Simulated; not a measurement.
# Screened interactions in Rb2NiF6 (started from the K2PtCl6 type) (Fm-3m)

How strongly is the local Coulomb interaction screened in Rb2NiF6 (started from the K2PtCl6 type) (Fm-3m)?

Method: non-magnetic LDA, then constrained RPA, plane waves, PAW.

The structure was built from a prototype and need not be the compound's stable phase.

## Step 1: Starting point

The structure is cubic, space group Fm-3m (No. 225). Conventional cell: a = 8.125 Å, b = 8.125 Å, c = 8.125 Å, α = 90.00°, β = 90.00°, γ = 90.00°. Nearest to Rb lie 12 F at 2.89 Å. Ni has 6 F at 1.76 Å nearest. Nearest to F lie 1 Ni at 1.76 Å and 4 Rb at 2.89 Å. Farther neighbours and most contacts between anions are not listed.

The structure was relaxed with LDA. The structure type comes from a generator and need not be one that this composition takes. The structure was generated from a model, not taken from a measurement. The runs that relaxed it are not among those shown. The program's search for lower electronic states was switched off, so nothing shows that the state found is the lowest. The default PAW set here is soft_2. Its files were made with PBE.

## Step 2: LDA bands and orbital weights

This step: DFT, LDA, plane waves, PAW.

The input, input.yaml:

```yaml
crystal:
  lattice:
    - [4.06270793, 4.06270793, 0.0]
    - [0.0, 4.06270793, 4.06270793]
    - [4.06270793, 0.0, 4.06270793]
  atoms:
    - { symbol: Rb, position: [0.25, 0.25, 0.25] }
    - { symbol: Rb, position: [0.75, 0.75, 0.75] }
    - { symbol: Ni, position: [0.0, 0.0, 0.0] }
    - { symbol: F, position: [0.217043658, 0.217043658, 0.782956342] }
    - { symbol: F, position: [0.782956342, 0.782956342, 0.217043658] }
    - { symbol: F, position: [0.217043658, 0.782956342, 0.217043658] }
    - { symbol: F, position: [0.782956342, 0.217043658, 0.782956342] }
    - { symbol: F, position: [0.782956342, 0.217043658, 0.217043658] }
    - { symbol: F, position: [0.217043658, 0.782956342, 0.782956342] }
kpoints:
  mp_grid: { grid: [8, 8, 8] }
  band_path:
    path:
      - [[0.0, 0.0, 0.0], [0.5, 0.0, 0.5], [0.625, 0.25, 0.625]]
      - [[0.375, 0.375, 0.75], [0.0, 0.0, 0.0], [0.5, 0.5, 0.5], [0.5, 0.25, 0.75], [0.5, 0.0, 0.5]]
    npoints: 10
hamiltonian:
  xc: lda
scf:
  occupations: { method: gaussian, width: 0.08 }
  n_extra_bands: 19
  max_iter: 150
  lower_state_search: "off"
output:
  eigenvalues: true
  forces: true
  stress: true
  fatbands: true
  write_density: true
  write_potential: true
  elf: true
  volumetric_format: npy
```

Command:

```sh
> dft run input.yaml --threads 4 --pin off --max-ram 14745MiB --backend cpu --events-out ev --progress --plain --runs-dir out
```

Numbers of over 12 decimals in the logs are rounded to 6 here.

Output:

```text
scf.n_extra_bands = 19 over 39 filled bands (N_el = 78.0): the run solves 58 bands
Engine: dft, aarch64-unknown-linux-gnu
Pseudopotentials: kind: paw
Pseudopotential: Rb, paw, valence charge 9, recommended cutoff 420 eV (normal), Rb.paw
Pseudopotential: Ni, paw, valence charge 18, recommended cutoff 420 eV (normal), Ni.paw
Pseudopotential: F, paw, valence charge 7, recommended cutoff 420 eV (normal), F.paw
Functional definition: SPW92
  exchange = slater_x
  correlation = pw_c
Crystal: 9 atoms, lattice volume = 134.115 Å³
Basis set: ecut = 420 eV, 2685 PW (Γ)
Bands: 58, of which v1, the nominal top of the filled ones, is band 39 counted from 1 (38 counted from 0)
Symmetry: 48 space group operations
Space group: Fm-3m (ITA 225), of the structure as read, at distance tolerance 5.1e-5 Å
k-points: 29 of 512
Non-local potential: Rb, projectors of the file, l = 0: 3, l = 1: 2, l = 2: 2
Non-local potential: Ni, projectors of the file, l = 0: 3, l = 1: 2, l = 2: 3, l = 3: 1
Non-local potential: F, projectors of the file, l = 0: 2, l = 1: 2, l = 2: 1
PAW form: soft (Blöchl's): semilocal exchange-correlation on the pseudo side does not see the compensation charge
PAW frozen core: Rb, regenerated for the run's functional, and the local potential with it (the file was generated under x = pbe(κ = 0.804, μ = 0.219515), c = pbe(β = 0.066725))
PAW frozen core: Ni, regenerated for the run's functional, and the local potential with it (the file was generated under x = pbe(κ = 0.804, μ = 0.219515), c = pbe(β = 0.066725))
PAW frozen core: F, regenerated for the run's functional, and the local potential with it (the file was generated under x = pbe(κ = 0.804, μ = 0.219515), c = pbe(β = 0.066725))
PAW one-centre angular grid: Rb, 110 points (default); XC on 64 Gauss nodes
PAW one-centre angular grid: Ni, 590 points (default); XC on 64 Gauss nodes
PAW one-centre angular grid: F, 110 points (default); XC on 64 Gauss nodes
Initial density: superposition of atomic densities (neutral atoms: chi_scale 0, normalization atom), corrected by the library's trained network
Initial wavefunctions: pseudopotential atomic-orbital guess
Functional: x = slater, c = lda
SCF iter   1: F=—  HF=-16880.924990 eV  |F-HF|=—  |Δ(HF+E_count)|=         —  Δρ=1.81e-2  dr2=3.02e-1  ethr=1.77e-3  ⟨swp⟩=6.1  Hψ=7068  notcnv=0  defer=168
preconditioner: auto → Resta (q_TF=auto, 2.493 Å⁻¹)  ε∞=3.0  [insulator: Δε(μ)=1.747 eV  Ē_g=18.804 eV  σ=0.080 eV  W_gap=1.00  n_scr=26 (ndim 8)  ℏωp=26.8 eV  f_vac=0.145  D(μ)=0.00/eV (n_scr^D=0)  ε∞_Penn≈3.0]
SCF iter   2: F=—  HF=-16880.853095 eV  |F-HF|=—  |Δ(HF+E_count)|=   7.19e-2  Δρ=1.26e-2  dr2=1.25e-1  ethr=3.87e-4  ⟨swp⟩=2.0  Hψ=2710  notcnv=0  defer=328
SCF iter   3: F=—  HF=-16880.849994 eV  |F-HF|=—  |Δ(HF+E_count)|=   3.10e-3  Δρ=9.75e-3  dr2=9.51e-2  ethr=1.60e-4  ⟨swp⟩=2.0  Hψ=2561  notcnv=0  defer=328
SCF iter   4: F=—  HF=-16880.838141 eV  |F-HF|=—  |Δ(HF+E_count)|=   1.19e-2  Δρ=2.82e-3  dr2=8.24e-3  ethr=1.22e-4  ⟨swp⟩=2.0  Hψ=2016  notcnv=0  defer=329
SCF iter   5: F=—  HF=-16880.836881 eV  |F-HF|=—  |Δ(HF+E_count)|=   1.26e-3  Δρ=9.47e-4  dr2=8.27e-4  ethr=1.06e-5  ⟨swp⟩=1.0  Hψ=1352  notcnv=0  defer=329
SCF iter   6: F=—  HF=-16880.836777 eV  |F-HF|=—  |Δ(HF+E_count)|=   1.04e-4  Δρ=2.08e-4  dr2=3.49e-5  ethr=1.06e-6  ⟨swp⟩=2.0  Hψ=2454  notcnv=0  defer=329
SCF iter   7: F=—  HF=-16880.836773 eV  |F-HF|=—  |Δ(HF+E_count)|=   3.73e-6  Δρ=2.34e-5  dr2=5.60e-7  ethr=4.48e-8  ⟨swp⟩=2.0  Hψ=2483  notcnv=0  defer=329
SCF iter   8: F=—  HF=-16880.836774 eV  |F-HF|=—  |Δ(HF+E_count)|=   2.48e-7  Δρ=1.20e-5  dr2=1.44e-7  ethr=1.28e-10  ⟨swp⟩=16.5  Hψ=13980  notcnv=0
SCF iter   9: F=-16880.836774 eV  HF=-16880.836774 eV  |F-HF|=1.17e-9  |Δ(HF+E_count)|=   7.35e-9  Δρ=6.19e-7  dr2=1.28e-9  ethr=1.28e-10  ⟨swp⟩=8.7  Hψ=9341  notcnv=0
SCF 1 converged in 9 iterations: F = -16880.836774 eV  dr2 = 1.28e-9
  greatest PAW one-centre occupation: 1.000 electrons in one spin orbital (limit 2), on the Ni atom at site 2 (counted from 0), in its partial waves of l = 1
NSCF: frozen V_eff on 62 k-points
SCF converged after 9 iterations
Free energy (F): -16880.836774 eV
Harris-Foulkes:  -16880.836774 eV  (|F-HF|=1.17e-9)
Internal energy: -16880.836774 eV  (E = F + TS)
E sigma→0 (E₀):  -16880.836774 eV
Fermi energy:    3.246675 eV
--- Per-component energies (eV) ---
  E_band       = -913.648575
  E_kinetic    = 1892.893141
  E_local      = -11443.210101  (includes V_loc(G=0)·N_el)
  E_nonlocal   = 1434.052316
  E_hartree    = 4584.199836
  E_xc         = -811.169210
  E_vxc        = -988.683298  (∫ρ·V_xc dr)
  E_paw        = -7718.654339  (= ΣΔE_a)
  E_vpaw       = -977.114670  (= ΣTr[D̂ρ^β])
  E_aug_tail   = 0.013267  (compensation charges beyond the density's cutoff)
  E_ewald      = -4820.617835
  E_core_change = 1.656149  (= ΣΔE_core)
  E_smearing   = -0.000000  (= −TS)
  E_closure    = -0.000000  (closes the sum)
  Σ components = -16880.836774   (vs F -16880.836774, Δ=0.00e0)
--- Forces (eV/Å), atoms counted from 1 ---
  atom   1  Rb     0.00000000     0.00000000    -0.00000000
  atom   2  Rb    -0.00000000    -0.00000000     0.00000000
  atom   3  Ni     0.00000000     0.00000000    -0.00000000
  atom   4  F      0.00000000    -0.00011244    -0.00000000
  atom   5  F     -0.00000000     0.00011244    -0.00000000
  atom   6  F     -0.00011244     0.00000000    -0.00000000
  atom   7  F      0.00011244     0.00000000     0.00000000
  atom   8  F     -0.00000000     0.00000000    -0.00011244
  atom   9  F     -0.00000000     0.00000000     0.00011244
  max |Σ_I F_I| component: 5.52e-18 eV/Å
--- Stress (GPa, compression-positive) ---
       -0.020831       0.000000       0.000000
        0.000000      -0.020831       0.000000
       -0.000000       0.000000      -0.020831
  P = ⅓ Tr σ = -0.0208 GPa (-0.208 kbar)
--- Band table (eV; the first three rows and the last of 29) ---
  k-point 0: bands = [... 35 lower, 1.6091, 2.3659, 2.3659, 2.3659, 4.4790, 4.4790, 9.7321, 11.7106, ... 15 higher]
  k-point 1: bands = [... 35 lower, 1.5950, 2.3409, 2.3632, 2.3632, 4.4625, 4.4625, 9.9345, 11.8478, ... 15 higher]
  k-point 2: bands = [... 35 lower, 1.5582, 2.2820, 2.3573, 2.3573, 4.4235, 4.4235, 10.4783, 12.2328, ... 15 higher]
  k-point 28: bands = [... 35 lower, 1.4815, 2.2440, 2.2440, 2.3671, 4.2086, 4.4080, 12.4787, 12.6320, ... 15 higher]
```

The job ended after 11 s (4 threads of Arm Neoverse V1, shared host; peak memory 0.63 GiB).

In the SCF lines HF is the Harris–Foulkes energy and dr2 the Hartree energy of the density residual, in eV; the loop may stop once dr2 is under the threshold and the program's other checks hold. Hψ counts applications of the Hamiltonian.

This step gave:

```yaml
pressure: -0.02083 GPa
filled_bands: 39
gap: 1.738 eV
valence_top_at: X
conduction_bottom_at: X
least_direct_gap: 1.738 eV
```

The gap is direct, at (0.500, 0.000, 0.500).

Electronic bands along the path, in eV, zero at the Fermi level:

| point | band 36 | band 37 | band 38 | band 39 | band 40 | band 41 | band 42 |
| --- | --- | --- | --- | --- | --- | --- | --- |
| Γ | -1.64 | -0.88 | -0.88 | -0.88 | 1.23 | 1.23 | 6.49 |
| halfway | -1.65 | -1.02 | -0.88 | -0.88 | 1.06 | 1.23 | 7.44 |
| X | -1.65 | -1.15 | -0.87 | -0.87 | 0.86 | 1.24 | 8.73 |
| halfway | -1.67 | -1.13 | -0.89 | -0.88 | 0.89 | 1.22 | 8.84 |
| U | -1.70 | -1.07 | -0.93 | -0.89 | 0.95 | 1.18 | 9.12 |
| jump to K | -1.70 | -1.07 | -0.93 | -0.89 | 0.95 | 1.18 | 9.12 |
| halfway | -1.71 | -0.97 | -0.91 | -0.90 | 1.14 | 1.17 | 7.55 |
| Γ | -1.64 | -0.88 | -0.88 | -0.88 | 1.23 | 1.23 | 6.49 |
| halfway | -1.69 | -0.96 | -0.89 | -0.89 | 1.18 | 1.18 | 7.23 |
| L | -1.75 | -1.04 | -0.90 | -0.90 | 1.12 | 1.12 | 8.48 |
| halfway | -1.76 | -1.02 | -0.95 | -0.89 | 1.04 | 1.14 | 8.77 |
| W | -1.77 | -1.00 | -1.00 | -0.88 | 0.96 | 1.16 | 9.23 |
| halfway | -1.68 | -1.11 | -0.91 | -0.88 | 0.91 | 1.21 | 8.94 |
| X | -1.65 | -1.15 | -0.87 | -0.87 | 0.86 | 1.24 | 8.73 |

Of the projections kept (Ni 3d, F 2p), the largest for each band there; the rest of the weight can lie on other orbitals:

| point | band 36 | band 37 | band 38 | band 39 | band 40 | band 41 | band 42 |
| --- | --- | --- | --- | --- | --- | --- | --- |
| Γ | F 2p 1.00 | Ni 3d 0.52 | Ni 3d 0.52 | Ni 3d 0.52 | F 2p 0.52 | F 2p 0.52 | - |
| X | F 2p 1.00 | Ni 3d 0.61 | Ni 3d 0.54 | Ni 3d 0.54 | Ni 3d 0.49 | F 2p 0.53 | F 2p 0.07 |
| U | F 2p 0.99 | Ni 3d 0.58 | Ni 3d 0.55 | Ni 3d 0.54 | F 2p 0.49 | F 2p 0.52 | F 2p 0.02 |
| K | F 2p 0.99 | Ni 3d 0.58 | Ni 3d 0.55 | Ni 3d 0.54 | F 2p 0.49 | F 2p 0.52 | F 2p 0.02 |
| Γ | F 2p 1.00 | Ni 3d 0.52 | Ni 3d 0.52 | Ni 3d 0.52 | F 2p 0.52 | F 2p 0.52 | - |
| L | F 2p 1.00 | Ni 3d 0.59 | Ni 3d 0.53 | Ni 3d 0.53 | F 2p 0.51 | F 2p 0.51 | F 2p 0.04 |

Electrostatic potential energy in the ac plane of the conventional cell at fractional y = 0.000, with atoms of Ni and F within 0.2 Å of it. With pseudopotentials it is smooth inside the atoms' cores, unlike the true potential.

Ten even steps from '_' (-51 eV) to '@' (11 eV), each cell a mean:
```
____++**::::==@@@@@@@@@@@@@@@@@@##::..--##::__
..==%%%%****%%@@@@@@@@@@@@@@@@@@@@##**%%%%**::
**%%@@@@@@@@@@@@@@@@@@@@@@@@@@@@@@@@@@@@@@%%##
::++@@@@@@@@@@@@@@@@@@@@@@@@@@@@@@@@@@@@@@%%--
..--%%@@@@@@@@@@@@@@%%**##@@@@@@@@@@@@@@@@**..
::==@@@@@@@@@@@@@@@@==::::##@@@@@@@@@@@@@@##::
**%%@@@@@@@@@@@@@@%%--..::**@@@@@@@@@@@@@@@@##
@@@@@@@@@@@@@@@@@@@@++::--%%@@@@@@@@@@@@@@@@@@
@@@@@@@@@@@@@@@@@@@@%%**##%%@@@@@@@@@@@@@@@@@@
@@@@@@@@@@%%**##%%%%==::--**%%%%**##@@@@@@@@@@
@@@@@@@@@@==::::**++______--##--::::##@@@@@@@@
@@@@@@@@%%--....++==______::**::..::**@@@@@@@@
@@@@@@@@@@**--==##**::____==%%++--==%%@@@@@@@@
@@@@@@@@@@@@%%@@@@%%**==++%%@@@@%%@@@@@@@@@@@@
@@@@@@@@@@@@@@@@@@@@##++**%%@@@@@@@@@@@@@@@@@@
%%@@@@@@@@@@@@@@@@@@==..::##@@@@@@@@@@@@@@@@@@
--**@@@@@@@@@@@@@@%%--..::**@@@@@@@@@@@@@@%%==
..--%%@@@@@@@@@@@@@@**--==%%@@@@@@@@@@@@@@**::
..==@@@@@@@@@@@@@@@@@@%%@@@@@@@@@@@@@@@@@@**::
++##@@@@@@@@@@@@@@@@@@@@@@@@@@@@@@@@@@@@@@%%**
++**%%@@@@%%@@@@@@@@@@@@@@@@@@@@@@@@%%@@@@%%++
__::**##==--**@@@@@@@@@@@@@@@@@@%%==--++%%==__
____++++....--%%@@@@@@@@@@@@@@@@**::..::**..__
```
Columns run along a (8.1 Å; values clipped at the 3rd and 97th percentile), rows up along c (8.1 Å), edges of the conventional cell, whose origin can differ from the input's. Atoms in or near the plane, at fractional coordinates: Ni at (0.00, 0.00), Ni at (0.50, 0.50), F at (0.22, 0.00), F at (0.72, 0.50), F at (0.28, 0.50), F at (0.78, 0.00), F at (0.00, 0.22), F at (0.50, 0.72), F at (0.00, 0.78), F at (0.50, 0.28).

Valence density in the ac plane of the conventional cell at fractional y = 0.000, with atoms of Ni and F within 0.2 Å of it. It is the smooth field of the valence electrons, not physical close to the nuclei.

Values in e/Å³, 12 rows by 16 columns, each cell a mean:
```
14  2  1  5  2  0  0  0  0  0  0  1  5  3  1  9
 2  1  0  0  0  0  0  0  0  0  0  0  0  0  0  2
 9  2  0  0  0  0  0  2  3  1  0  0  0  0  1  6
 1  0  0  0  0  0  1  6  8  1  0  0  0  0  0  1
 0  0  0  0  0  0  0  1  1  0  0  0  0  0  0  0
 0  0  0  2  8  4  1 14 24  2  2  8  3  0  0  0
 0  0  0  1  5  3  1  9 14  2  1  5  2  0  0  0
 0  0  0  0  0  0  0  2  2  1  0  0  0  0  0  0
 3  1  0  0  0  0  1  6  9  2  0  0  0  0  0  2
 8  1  0  0  0  0  0  1  1  0  0  0  0  0  1  6
 1  0  0  0  0  0  0  0  0  0  0  0  0  0  0  1
24  2  2  8  3  0  0  0  0  0  0  2  8  4  1 14
```
Columns run along a (8.1 Å), rows up along c (8.1 Å), edges of the conventional cell, whose origin can differ from the input's. Atoms in or near the plane, at fractional coordinates: Ni at (0.00, 0.00), Ni at (0.50, 0.50), F at (0.22, 0.00), F at (0.72, 0.50), F at (0.28, 0.50), F at (0.78, 0.00), F at (0.00, 0.22), F at (0.50, 0.72), F at (0.00, 0.78), F at (0.50, 0.28).

[end of part 1 of 3]

[Paths, hosts, dates, memory and timing lines, banners, echoed tables and standing remarks are left out of the program output.]

[Logs are printed without paths, hosts, clocks, repeated set-up lines and the standing remarks that a program may print on its own settings, such as how far it seeks lower states.]

[Runs of the session that timed out or met a known fault of the program may be left out.]

[Hosts, paths, dates, database ids (printed as entryN), source tags and the programs' standing remarks are cut or masked in the printed files.]
